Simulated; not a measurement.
## Zn3Sb4O6F6: valence-band photoemission

Wanted: projected DOS of Zn3Sb4O6F6, weighted into photoemission and X-ray emission spectra, at several levels of theory. Spin–orbit coupling is left out of the bands throughout.

Main program and level: unnamed code; DFT, PBE, plane-wave PAW, default files, scalar-relativistic, in the first sound run; inputs show where later runs differ.

## Step 1: The structure

It takes space group I-43m (No. 217, cubic). The conventional cell has a = 8.129 Å, b = 8.129 Å, c = 8.129 Å, α = 90.00°, β = 90.00°, γ = 90.00°. Nearest to Sb lie 3 O at 1.98 Å. Nearest to Zn lie 2 O at 2.03 Å and 4 F at 2.03 Å. Nearest to F lie 2 Zn at 2.03 Å. Nearest to O lie 2 Sb at 1.98 Å and 1 Zn at 2.03 Å. Farther neighbours and most contacts between anions are not listed.

## Step 2: The base run

First the ground state, then the DOS by atom and shell, which the cross sections turn into spectra. The DOS is taken on a denser mesh than the density.

The input, input.yaml:

```yaml
crystal:
  lattice:
    - [-4.06455, 4.06455, 4.06455]
    - [4.06455, -4.06455, 4.06455]
    - [4.06455, 4.06455, -4.06455]
  atoms:
    - { symbol: Sb, position: [0.67922, 0.67922, 0.67922] }
    - { symbol: Sb, position: [0.0, 0.32078, 0.0] }
    - { symbol: Sb, position: [0.0, 0.0, 0.32078] }
    - { symbol: Sb, position: [0.32078, 0.0, 0.0] }
    - { symbol: Zn, position: [0.5, 0.5, 0.0] }
    - { symbol: Zn, position: [0.5, 0.0, 0.5] }
    - { symbol: Zn, position: [0.0, 0.5, 0.5] }
    - { symbol: F, position: [0.25, 0.5, 0.75] }
    - { symbol: F, position: [0.75, 0.5, 0.25] }
    - { symbol: F, position: [0.5, 0.75, 0.25] }
    - { symbol: F, position: [0.5, 0.25, 0.75] }
    - { symbol: F, position: [0.75, 0.25, 0.5] }
    - { symbol: F, position: [0.25, 0.75, 0.5] }
    - { symbol: O, position: [0.7496, 0.7496, 0.0] }
    - { symbol: O, position: [0.2504, 0.2504, 0.0] }
    - { symbol: O, position: [0.7496, 0.0, 0.7496] }
    - { symbol: O, position: [0.0, 0.2504, 0.2504] }
    - { symbol: O, position: [0.2504, 0.0, 0.2504] }
    - { symbol: O, position: [0.0, 0.7496, 0.7496] }
kpoints:
  mp_grid: { grid: [4, 4, 4] }
  band_path:
    path:
      - [[0.0, 0.0, 0.0], [0.5, -0.5, 0.5], [0.0, 0.0, 0.5], [0.0, 0.0, 0.0], [0.25, 0.25, 0.25], [0.5, -0.5, 0.5]]
      - [[0.25, 0.25, 0.25], [0.0, 0.0, 0.5]]
    npoints: 10
scf:
  occupations: { method: fermi_dirac, width: 0.02 }
  n_extra_bands: 40
hamiltonian:
  xc: pbe
  pseudopotentials: { kind: paw }
output:
  forces: true
  stress: true
  dos:
    projected:
      site_lists:
        Sb1: [0, 1, 2, 3]
        Zn5: [4, 5, 6]
        F8: [7, 8, 9, 10, 11, 12]
        O14: [13, 14, 15, 16, 17, 18]
    de: 0.05
    e_range: [-30, 12]
    nscf_kmesh: { grid: [8, 8, 8] }
  fatbands: true
  write_density: true
  write_potential: true
  elf: true
  volumetric_format: npy
```

Command:

```console
> dft run input.yaml --threads 4 --pin off --max-ram 8192MiB --backend cpu --events-out ev --progress --plain --runs-dir out
```

Numbers of over 12 decimals in the logs are rounded to 6 here.

What it wrote:

```text
scf.n_extra_bands = 40 over 87 filled bands (N_el = 174.0): the run solves 127 bands
Engine: dft, x86_64-unknown-linux-gnu
Pseudopotentials: kind: paw
Pseudopotential: Sb, paw, valence charge 15, recommended cutoff 420 eV (normal), Sb.paw
Pseudopotential: Zn, paw, valence charge 12, recommended cutoff 420 eV (normal), Zn.paw
Pseudopotential: F, paw, valence charge 7, recommended cutoff 420 eV (normal), F.paw
Pseudopotential: O, paw, valence charge 6, recommended cutoff 420 eV (normal), O.paw
Functional definition: PBE
  parameter kappa = 0.804
  parameter beta = 0.066725
  exchange = pbe_x(kappa = kappa, mu = beta*pi^2/3)
  correlation = pbe_c(beta = beta)
Crystal: 19 atoms, lattice volume = 268.595 Å³
Basis set: ecut = 420 eV, 5281 PW (Γ), exchange–correlation on 96×96×96 points (8 copies of the dense FFT grid, shifted against one another)
Bands: 127, of which v1, the nominal top of the filled ones, is band 87 counted from 1 (86 counted from 0)
Symmetry: 24 space group operations
Space group: I-43m (ITA 217), of the structure as read, at distance tolerance 6.5e-5 Å
k-points: 8 of 64 (time reversal used)
Non-local potential: Sb, projectors of the file, l = 0: 2, l = 1: 2, l = 2: 2, l = 3: 2
Non-local potential: Zn, projectors of the file, l = 0: 2, l = 1: 2, l = 2: 3, l = 3: 1
Non-local potential: F, projectors of the file, l = 0: 2, l = 1: 2, l = 2: 1
Non-local potential: O, projectors of the file, l = 0: 2, l = 1: 2, l = 2: 1
PAW form: soft (Blöchl's): semilocal exchange-correlation on the pseudo side does not see the compensation charge
PAW one-centre angular grid: Sb, 590 points (default); XC on 64 Gauss nodes
PAW one-centre angular grid: Zn, 590 points (default); XC on 64 Gauss nodes
PAW one-centre angular grid: F, 110 points (default); XC on 64 Gauss nodes
PAW one-centre angular grid: O, 110 points (default); XC on 64 Gauss nodes
Initial density: superposition of atomic densities (neutral atoms: chi_scale 0, normalization atom), corrected by the library's trained network
Initial wavefunctions: pseudopotential atomic-orbital guess
Functional: x = pbe(κ = 0.804, μ = 0.219515), c = pbe(β = 0.066725)
SCF iter   1: F=—  HF=-44151.721878 eV  |F-HF|=—  |Δ(HF+E_count)|=         —  Δρ=3.02e-3  dr2=2.34e-2  ethr=1.77e-3  ⟨swp⟩=6.0  Hψ=4491  notcnv=0  defer=155
preconditioner: auto → Resta (q_TF=auto, 2.538 Å⁻¹)  ε∞=2.9  [insulator: Δε(μ)=3.039 eV  Ē_g=21.602 eV  σ=0.020 eV  W_gap=1.00  n_scr=78 (ndim 8)  ℏωp=29.9 eV  f_vac=0.084  D(μ)=0.00/eV (n_scr^D=0)  ε∞_Penn≈2.9]
SCF iter   2: F=—  HF=-44151.717459 eV  |F-HF|=—  |Δ(HF+E_count)|=   4.42e-3  Δρ=1.31e-3  dr2=3.79e-3  ethr=1.34e-5  ⟨swp⟩=2.0  Hψ=1926  notcnv=0  defer=266
SCF iter   3: F=—  HF=-44151.717919 eV  |F-HF|=—  |Δ(HF+E_count)|=   4.60e-4  Δρ=6.17e-4  dr2=1.19e-3  ethr=2.18e-6  ⟨swp⟩=2.0  Hψ=1189  notcnv=0  defer=266
SCF iter   4: F=—  HF=-44151.718216 eV  |F-HF|=—  |Δ(HF+E_count)|=   2.97e-4  Δρ=2.15e-4  dr2=1.04e-4  ethr=6.86e-7  ⟨swp⟩=2.0  Hψ=1238  notcnv=0  defer=266
SCF iter   5: F=—  HF=-44151.718242 eV  |F-HF|=—  |Δ(HF+E_count)|=   2.61e-5  Δρ=7.28e-5  dr2=1.64e-5  ethr=5.98e-8  ⟨swp⟩=2.0  Hψ=1190  notcnv=0  defer=266
SCF iter   6: F=—  HF=-44151.718162 eV  |F-HF|=—  |Δ(HF+E_count)|=   7.98e-5  Δρ=5.06e-5  dr2=4.99e-6  ethr=9.42e-9  ⟨swp⟩=2.0  Hψ=1232  notcnv=0  defer=266
SCF iter   7: F=—  HF=-44151.718163 eV  |F-HF|=—  |Δ(HF+E_count)|=   1.01e-6  Δρ=1.39e-5  dr2=4.84e-7  ethr=2.86e-9  ⟨swp⟩=2.0  Hψ=1190  notcnv=0  defer=266
SCF iter   8: F=—  HF=-44151.718164 eV  |F-HF|=—  |Δ(HF+E_count)|=   4.29e-7  Δρ=8.57e-6  dr2=1.39e-7  ethr=5.75e-11  ⟨swp⟩=19.5  Hψ=9004  notcnv=0
SCF iter   9: F=-44151.718164 eV  HF=-44151.718164 eV  |F-HF|=1.30e-8  |Δ(HF+E_count)|=   3.20e-8  Δρ=2.32e-6  dr2=1.23e-8  ethr=5.75e-11  ⟨swp⟩=8.5  Hψ=5444  notcnv=0
SCF 1 converged in 9 iterations: F = -44151.718164 eV  dr2 = 1.23e-8
  greatest PAW one-centre occupation: 0.997 electrons in one spin orbital (limit 2), on the Sb atom at site 2 (counted from 0), in its partial waves of l = 2
NSCF: frozen V_eff on 62 k-points
NSCF: frozen V_eff on 29 k-points
SCF converged after 9 iterations
Free energy (F): -44151.718164 eV
Harris-Foulkes:  -44151.718164 eV  (|F-HF|=1.30e-8)
Internal energy: -44151.718164 eV  (E = F + TS)
E sigma→0 (E₀):  -44151.718164 eV
Fermi energy:    7.654455 eV
--- Per-component energies (eV) ---
  E_band       = -879.602935
  E_kinetic    = 3520.112629
  E_local      = -17800.036952  (includes V_loc(G=0)·N_el)
  E_nonlocal   = 4057.530915
  E_hartree    = 7442.397465
  E_xc         = -1882.018422
  E_vxc        = -1713.369579  (∫ρ·V_xc dr)
  E_paw        = -25967.403939  (= ΣΔE_a)
  E_vpaw       = -3828.666180  (= ΣTr[D̂ρ^β])
  E_aug_tail   = 0.026244  (compensation charges beyond the density's cutoff)
  E_ewald      = -13522.326102
  E_smearing   = -0.000000  (= −TS)
  E_closure    = -0.000000  (closes the sum)
  Σ components = -44151.718164   (vs F -44151.718164, Δ=0.00e0)
--- Forces (eV/Å), atoms counted from 1 ---
  atom   1  Sb    -0.60737929    -0.60737929    -0.60737929
  atom   2  Sb     0.60737929    -0.60737929     0.60737929
  atom   3  Sb     0.60737929     0.60737929    -0.60737929
  atom   4  Sb    -0.60737929     0.60737929     0.60737929
  atom   5  Zn    -0.00000000     0.00000000     0.00000000
  atom   6  Zn    -0.00000000    -0.00000000    -0.00000000
  atom   7  Zn    -0.00000000    -0.00000000     0.00000000
  atom   8  F     -0.00000000    -0.00000000    -0.00000000
  atom   9  F     -0.00000000    -0.00000000    -0.00000000
  atom  10  F      0.00000000    -0.00000000     0.00000000
  atom  11  F      0.00000000    -0.00000000     0.00000000
  atom  12  F      0.00000000    -0.00000000     0.00000000
  atom  13  F     -0.00000000     0.00000000    -0.00000000
  atom  14  O     -0.00000000    -0.00000000    -0.11463327
  atom  15  O     -0.00000000     0.00000000     0.11463327
  atom  16  O     -0.00000000    -0.11463327    -0.00000000
  atom  17  O      0.11463327     0.00000000     0.00000000
  atom  18  O     -0.00000000     0.11463327     0.00000000
  atom  19  O     -0.11463327    -0.00000000     0.00000000
  max |Σ_I F_I| component: 1.39e-16 eV/Å
--- Stress (GPa, compression-positive) ---
        7.254288      -0.000000      -0.000000
       -0.000000       7.254288      -0.000000
       -0.000000      -0.000000       7.254288
  P = ⅓ Tr σ = 7.2543 GPa (72.543 kbar)
--- Band table (eV; the first three rows and the last of 8) ---
  k-point 0: bands = [... 83 lower, 5.6377, 6.0637, 6.0908, 6.0908, 10.4603, 10.4603, 11.1451, 11.1451, ... 36 higher]
  k-point 1: bands = [... 83 lower, 5.6862, 5.8059, 5.9212, 5.9851, 10.3026, 10.4162, 10.9417, 11.0660, ... 36 higher]
  k-point 2: bands = [... 83 lower, 5.4195, 5.5771, 5.7040, 5.8624, 10.0997, 10.3919, 10.7515, 11.0757, ... 36 higher]
  k-point 7: bands = [... 83 lower, 5.7616, 5.7616, 6.0891, 6.0891, 9.1888, 9.1888, 11.3680, 11.6070, ... 36 higher]
```

Elapsed: 60 s, on 4 threads of INTEL XEON PLATINUM 8581C at 2.30GHz (Emerald Rapids), shared host; peak memory 1.9 GiB; 3.9 min of CPU time.

Reading the cycles: dr2 is the Hartree energy of the density residual (eV), the measure of convergence; HF is the Harris–Foulkes estimate of the energy, which meets the free energy F at convergence.

Numbers from this step:

```
free energy                                    : -44151.7182 eV
Fermi energy                                   : 7.654 eV
symmetry operations                            : 24
pressure                                       : 7.254 GPa
gap on the k-mesh                              : 3.098 eV
zero of energy                                 : valence-band maximum
share of occupied states in no projected shell : 0.0046 of the occupied states in the window
gap on the path                                : 3.098 eV
least direct gap on the path                   : 3.100 eV
valence top on path                            : 0 eV
```

Electronic bands along the path, in eV, zero at the valence-band maximum; v1 is the highest filled band, c1 the lowest empty one:

```csv
point,v4,v3,v2,v1,c1,c2,c3,c4
Γ,-0.45,-0.03,0.00,0.00,4.37,4.37,5.05,5.05
halfway,-0.36,-0.36,-0.33,-0.01,3.82,3.88,5.08,5.11
H,-0.33,-0.33,0.00,0.00,3.10,3.10,5.28,5.52
halfway,-0.46,-0.34,-0.31,-0.12,3.51,3.57,4.96,5.22
N,-0.67,-0.51,-0.39,-0.23,4.01,4.30,4.66,4.99
halfway,-0.41,-0.28,-0.17,-0.11,4.21,4.33,4.85,4.97
Γ,-0.45,-0.03,0.00,0.00,4.37,4.37,5.05,5.05
halfway,-0.50,-0.34,-0.22,-0.22,4.30,4.30,4.82,4.82
P,-0.78,-0.47,-0.47,-0.47,4.47,4.47,4.58,4.58
halfway,-0.47,-0.45,-0.30,-0.30,3.72,3.72,4.78,5.26
H,-0.33,-0.33,0.00,0.00,3.10,3.10,5.28,5.52
jump to P,-0.78,-0.47,-0.47,-0.47,4.47,4.47,4.58,4.58
halfway,-0.68,-0.50,-0.44,-0.33,4.16,4.38,4.58,4.82
N,-0.67,-0.51,-0.39,-0.23,4.01,4.30,4.66,4.99
```

Of the projections kept (Sb s, Sb p, Zn s, Zn d, F p, O s, O p, not projected), the largest for each band there; the rest of the weight can lie on other orbitals:

```csv
point,v4,v3,v2,v1,c1,c2,c3,c4
Γ,Sb p 0.27,F p 0.60,O p 0.44,O p 0.44,Sb p 0.85,Sb p 0.85,Sb p 0.68,Sb p 0.68
H,O p 0.32,O p 0.32,F p 0.37,F p 0.37,Sb p 0.79,Sb p 0.79,Sb p 0.52,Sb p 0.70
N,F p 0.30,O p 0.52,O p 0.27,O p 0.36,Sb p 0.76,Sb p 0.80,Sb p 0.66,Sb p 0.70
Γ,Sb p 0.27,F p 0.60,O p 0.44,O p 0.44,Sb p 0.85,Sb p 0.85,Sb p 0.68,Sb p 0.68
P,F p 0.30,O p 0.52,O p 0.52,O p 0.52,Sb p 0.79,Sb p 0.79,Sb p 0.64,Sb p 0.64
H,O p 0.32,O p 0.32,F p 0.37,F p 0.37,Sb p 0.79,Sb p 0.79,Sb p 0.52,Sb p 0.70
```

The DOS has structure finer than the step of the table below, so its rows give means over 1 eV, whole bins alone (the curve runs from -28.4 to 13.5 eV). Peaks (eV: height): total -28.1: 160, -27.9: 140, -8.7: 59.8, -1.6: 56.0; F 2p -5.2: 7.54, -4.0: 9.41, -2.2: 23.9, -1.6: 34.1; O 2p -8.7: 26.3, -5.2: 15.9, -1.6: 15.3, -1.1: 19.1; Zn 3d -4.0: 12.6, -3.8: 17.7, -3.5: 23.1, -2.7: 10.6; Sb 5s -8.7: 27.3, -0.4: 5.25.

* holds the states left over by the projection beside any projected weight of its own. Table of DOS by E, zero at the valence-band maximum; means over each step; 7 of 11 lines; values in states/eV/cell:

```csv
E (eV),total,F 2p,O 2p,Zn 3d,Sb 5s,Sb 5p,Zn 4s
-22,0,0,0,0,0,0,0
-21,12.0,0.00499,0.00884,0.0708,0.0102,0.113,0.323
-20,0,0,0,0,0,0,0
-19,2.00,0.00175,0.0160,0.00723,0.319,0.214,0.0258
-18,6.00,0.00446,0.0466,0.0274,0.431,0.590,0.0630
-17,4.00,0.00248,1.2e-4,0.0202,5.8e-4,0.437,0.0350
-16,0,0,0,0,0,0,0
-15,0,0,0,0,0,0,0
-14,0,0,0,0,0,0,0
-13,0,0,0,0,0,0,0
-12,0,0,0,0,0,0,0
-11,0,0,0,0,0,0,0
-10,0,0,0,0,0,0,0
-9,6.00,0.0683,2.64,0.0610,2.74,0.205,0.00458
-8,0,0,4.1e-5,0,4.2e-5,0,0
-7,0.0233,0.00393,0.0110,8.4e-4,0.00255,7.1e-4,0.00312
-6,3.73,1.08,1.13,0.554,0.374,0.0674,0.320
-5,17.5,4.40,5.20,5.24,0.406,1.65,0.399
-4,21.3,5.34,3.74,10.4,0.591,0.771,0.129
-3,14.2,2.31,4.22,6.20,0.267,0.864,0.0416
-2,25.8,16.1,4.28,4.08,0.266,0.581,0.0853
-1,14.2,3.47,7.02,1.82,0.721,0.938,0.0304
0,7.31,1.72,2.43,1.48,0.787,0.758,0.00456
1,0,0,0,0,0,0,0
2,0,0,0,0,0,0,0
3,0.286,0.00915,0.00310,6.2e-4,4.5e-4,0.222,0.00589
4,3.71,0.185,0.0476,0.00231,0.00723,2.88,0.0533
5,6.14,0.240,0.515,0.00740,0.0626,4.04,0.249
6,5.02,0.125,0.877,0.00428,0.0505,3.10,0.294
7,5.74,0.108,1.21,0.00654,0.289,3.05,0.507
8,6.98,0.212,1.27,0.00800,0.505,2.41,1.81
9,2.39,0.200,0.149,0.00286,0.0267,0.101,1.08
10,4.26,0.0348,0.131,0.00227,0.0242,0.138,0.193
11,8.83,0.0662,0.140,0.00240,0.0289,0.160,0.173
12,5.55,0.0413,0.0510,6.9e-4,0.00956,0.0506,0.0386
13,11.6,0.0852,0.111,0.00118,0.0178,0.109,0.0292
```

Simulated valence spectra by photon energy, shown to 13 eV, since a deeper line would dwarf them at some energies; the 100 % can be that line's tail at the edge; this run's widths, added to any smearing of the DOS itself: Gaussian 0.45 eV, Lorentzian 0.2 eV plus 0.08 an eV of depth. Table of intensity by binding energy, zero at the valence-band maximum; values in % of the maximum within 13 eV:

```csv
binding energy (eV),21.2 eV,150 eV,1486.7 eV,2150 eV,9251.7 eV
-1.0,2.69,2.53,3.10,3.71,2.93
-0.5,5.26,4.80,5.24,6.22,5.51
0.0,24.7,22.4,22.5,26.7,27.7
0.5,57.2,41.6,50.0,67.9,99.9
1.0,72.1,46.0,35.0,40.9,39.3
1.5,98.5,74.1,43.5,45.4,26.8
2.0,85.0,83.8,55.8,57.2,28.6
2.5,56.1,67.1,58.9,61.4,32.2
3.0,44.5,60.5,58.5,60.0,29.4
3.5,52.6,94.7,94.3,94.0,40.9
4.0,52.8,88.9,87.6,89.1,45.6
4.5,49.8,68.0,67.0,71.2,45.2
5.0,50.8,55.1,55.1,60.9,42.7
5.5,34.9,34.9,35.3,40.5,32.1
6.0,17.4,16.3,19.0,23.5,25.3
6.5,9.25,8.25,11.1,14.3,16.9
7.0,5.04,4.65,7.41,9.78,12.0
7.5,4.27,3.56,7.17,10.2,15.4
8.0,6.24,4.01,10.4,16.3,31.8
8.5,12.2,6.35,19.3,32.3,72.1
9.0,10.3,5.37,16.8,28.0,61.6
9.5,4.34,2.69,8.48,13.3,24.8
10.0,2.18,1.69,5.63,8.29,12.0
10.5,1.38,1.31,4.74,6.68,7.66
11.0,0.987,1.13,4.45,6.13,5.81
11.5,-,1.03,4.44,6.04,4.96
12.0,-,0.996,4.60,6.21,4.60
12.5,-,1.00,4.88,6.57,4.54
```

Maxima picked by a test of local sharpness, so broad peaks and shoulders can be missing; peaks within 0.45 eV of a curve's cut are left out. Valence peaks, by row:

```csv
photon energy (eV),binding energy (eV),height (% of the maximum within 13 eV),main shell,its share (%)
21.2,8.674,13.26,O 2p,90.61
21.2,4.924,51.03,O 2p,55.6
21.2,3.724,54.32,O 2p,51.93
21.2,1.624,100,F 2p,52.57
150,21.02,16.69,F 2s,92.47
150,17.62,12.39,O 2s,85.86
150,8.674,6.734,O 2p,51
150,3.674,100,Zn 3d,77.19
150,1.874,84.71,F 2p,52.51
150,0.4741,41.65,Zn 3d,44.73
1487,27.92,373.6,Sb 4d,99.49
1487,21.07,73.73,F 2s,78.97
1487,17.62,46.47,O 2s,66.1
1487,8.674,20.87,Sb 5s,66.8
1487,3.674,100,Zn 3d,82.82
1487,2.624,59.62,Zn 3d,72.52
1487,0.4741,50.21,Zn 3d,39.82
2150,27.92,484.8,Sb 4d,99.45
2150,21.07,101.5,F 2s,79.62
2150,17.67,64.36,O 2s,64.3
2150,8.674,35.1,Sb 5s,74.99
2150,3.674,100,Zn 3d,74.77
2150,2.624,62.29,Zn 3d,62.66
2150,0.4741,68.1,Sb 5s,38.28
9252,27.92,150.2,Sb 4d,98.61
9252,21.07,70.9,F 2s,84.72
9252,17.72,50.37,O 2s,55.77
9252,8.674,79.25,Sb 5s,93.43
9252,4.674,45.98,Sb 5s,47.91
9252,3.824,46.56,Sb 5s,51.93
9252,2.624,33.1,Sb 5s,38.67
9252,0.4741,100,Sb 5s,73.33
```

The intensity has structure finer than the step of the table below, so its rows give means over 1 eV, whole bins alone (the curve runs from -28.4 to 1.40 eV). Peaks (eV: height): Zn L-alpha -3.7: 99.9; F K -4.1: 34.0, -1.7: 99.8; O K -8.7: 20.3, -1.2: 99.4.

Shapes are the site's partial DOS without matrix elements, which overweights lines from ligand s bands. Intensity against emission energy less the core level's binding energy, zero at the valence-band maximum; means over each step; values in % of the unpolarised maximum:

```csv
emission energy less the core level's binding energy (eV),Zn L-alpha,F K,O K
-27,0.110,0.0298,0.242
-26,0.123,0.0320,0.141
-25,0.140,0.0351,0.105
-24,0.167,0.0389,0.0945
-23,0.214,0.0442,0.0977
-22,0.313,0.0528,0.116
-21,0.418,0.0633,0.143
-20,0.379,0.0669,0.165
-19,0.377,0.0765,0.243
-18,0.449,0.0918,0.341
-17,0.465,0.101,0.284
-16,0.432,0.106,0.236
-15,0.458,0.122,0.259
-14,0.530,0.146,0.320
-13,0.642,0.179,0.428
-12,0.806,0.227,0.629
-11,1.06,0.301,1.09
-10,1.48,0.435,2.84
-9,2.31,0.793,13.9
-8,3.49,1.09,8.88
-7,6.63,2.20,5.41
-6,18.9,9.78,16.5
-5,51.2,25.8,41.2
-4,88.2,31.5,40.5
-3,73.1,25.2,41.3
-2,49.2,82.5,46.8
-1,30.0,37.6,73.2
0,18.2,13.5,25.8
```

Sums over each group's atoms; left-over states aren't shared out by site. Site centres, by row:

```csv
group,element,shell,occupied states,centre of occupied part (eV),centre up to the window's top (eV)
Sb1,Sb,5s,6.917,-6.704,-4.855
Sb1,Sb,5p,7.195,-5.956,2.323
Sb1,Sb,4d,39.97,-27.9,-27.88
Zn5,Zn,4s,1.466,-9.483,3.641
Zn5,Zn,3d,29.94,-3.391,-3.377
F8,F,2s,11.72,-20.72,-20.1
F8,F,2p,34.51,-2.671,-2.303
O14,O,2s,10.55,-16.8,-14.31
O14,O,2p,30.86,-3.372,-2.014
```

(Continued in part 2 of 3.)

[Logs are printed without paths, hosts, clocks, repeated set-up lines and the standing remarks that a program may print on its own settings, such as how far it seeks lower states.]

[Hosts, paths, dates, database ids (printed as entryN), source tags and the programs' standing remarks are cut or masked in the printed files.]

[Maps of the electrostatic potential energy from the program leave out the sawtooth potential of an applied field or a dipole correction, so their vacuum need not be flat; work functions include it.]

[Peak lists hold at most the 14 tallest peaks of each spectrum; further lines can be left out.]
